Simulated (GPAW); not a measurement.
GeSe (puckered monolayer (GeS type)), treated twice.

The cell holds 4 atoms: 2 Ge and 2 Se. Cell: a = 4.243 Å, b = 3.979 Å, c = 13.400 Å, α = 90.0°, β = 90.0°, γ = 90.0°. Vacuum lies along c.

```xyz
4
Lattice="4.2430 0.0000 0.0000 0.0000 3.9785 0.0000 0.0000 0.0000 13.4000" Properties=species:S:1:pos:R:3
Ge    0.3844    0.0000    7.9061
Se    2.1612    1.9893    8.0086
Ge    2.5059    1.9893    5.4939
Se    0.0397    0.0000    5.3914
```

The structure was relaxed with PBE. The runs that relaxed it are not among those shown.

The first (GPAW, one-shot HSE06 on PBE, PAW, 6×8×1 mesh, static) moved the gap on the mesh from 1.37 eV to 1.85 eV.

What gap does the second give (GPAW, G0W0 on PBE, PAW, 6×8×1 mesh, 170 bands, screening to 48 eV, full frequency, Hilbert transform)?

1.94 eV, that is +0.09 eV from the first. The hybrid holds a fixed share of exchange, while G0W0 computes the screening of this system.

These stock PAW sets were not made for GW; the filled d or f shell of Ge and Se lies in the frozen core, which bears on start and correction.

In the G0W0 run levels were corrected at 3 k points alone, so a gap called «on the mesh» is the least over those, and an edge elsewhere would be missed.

Wall times in the study that this comes from, which may hold more runs than are used here (GPAW, GeSe, 4 atoms, cutoff 450 eV), all on 16 MPI ranks of Arm Neoverse V2, shared host:

| run | level | k-mesh | bands | screening cutoff | frequencies | wall time |
| --- | --- | --- | --- | --- | --- | --- |
| SCF | PBE | 8×8×1 | – | – | – | 7.4 s |
| states at fixed density | PBE | 6×8×1 | 377 | – | – | 5.4 min |
| G0W0 | PBE | 6×8×1 | 170 | 48 eV | full frequency | 1.7 min |
| hybrid levels | HSE06 on PBE | 6×8×1 | – | – | – | 3.7 s |

Each time is that of one step. Some steps read the files of earlier runs, which need not all be listed here.

[Paths, hosts, dates, memory and timing lines, banners, echoed tables and standing remarks are left out of the program output.]

[Logs are printed without paths, hosts, clocks, repeated set-up lines and the standing remarks that a program may print on its own settings, such as how far it seeks lower states.]

[Runs of the session that timed out or met a known fault of the program may be left out.]

[Hosts, paths, dates, database ids (printed as entryN), source tags and the programs' standing remarks are cut or masked in the printed files.]
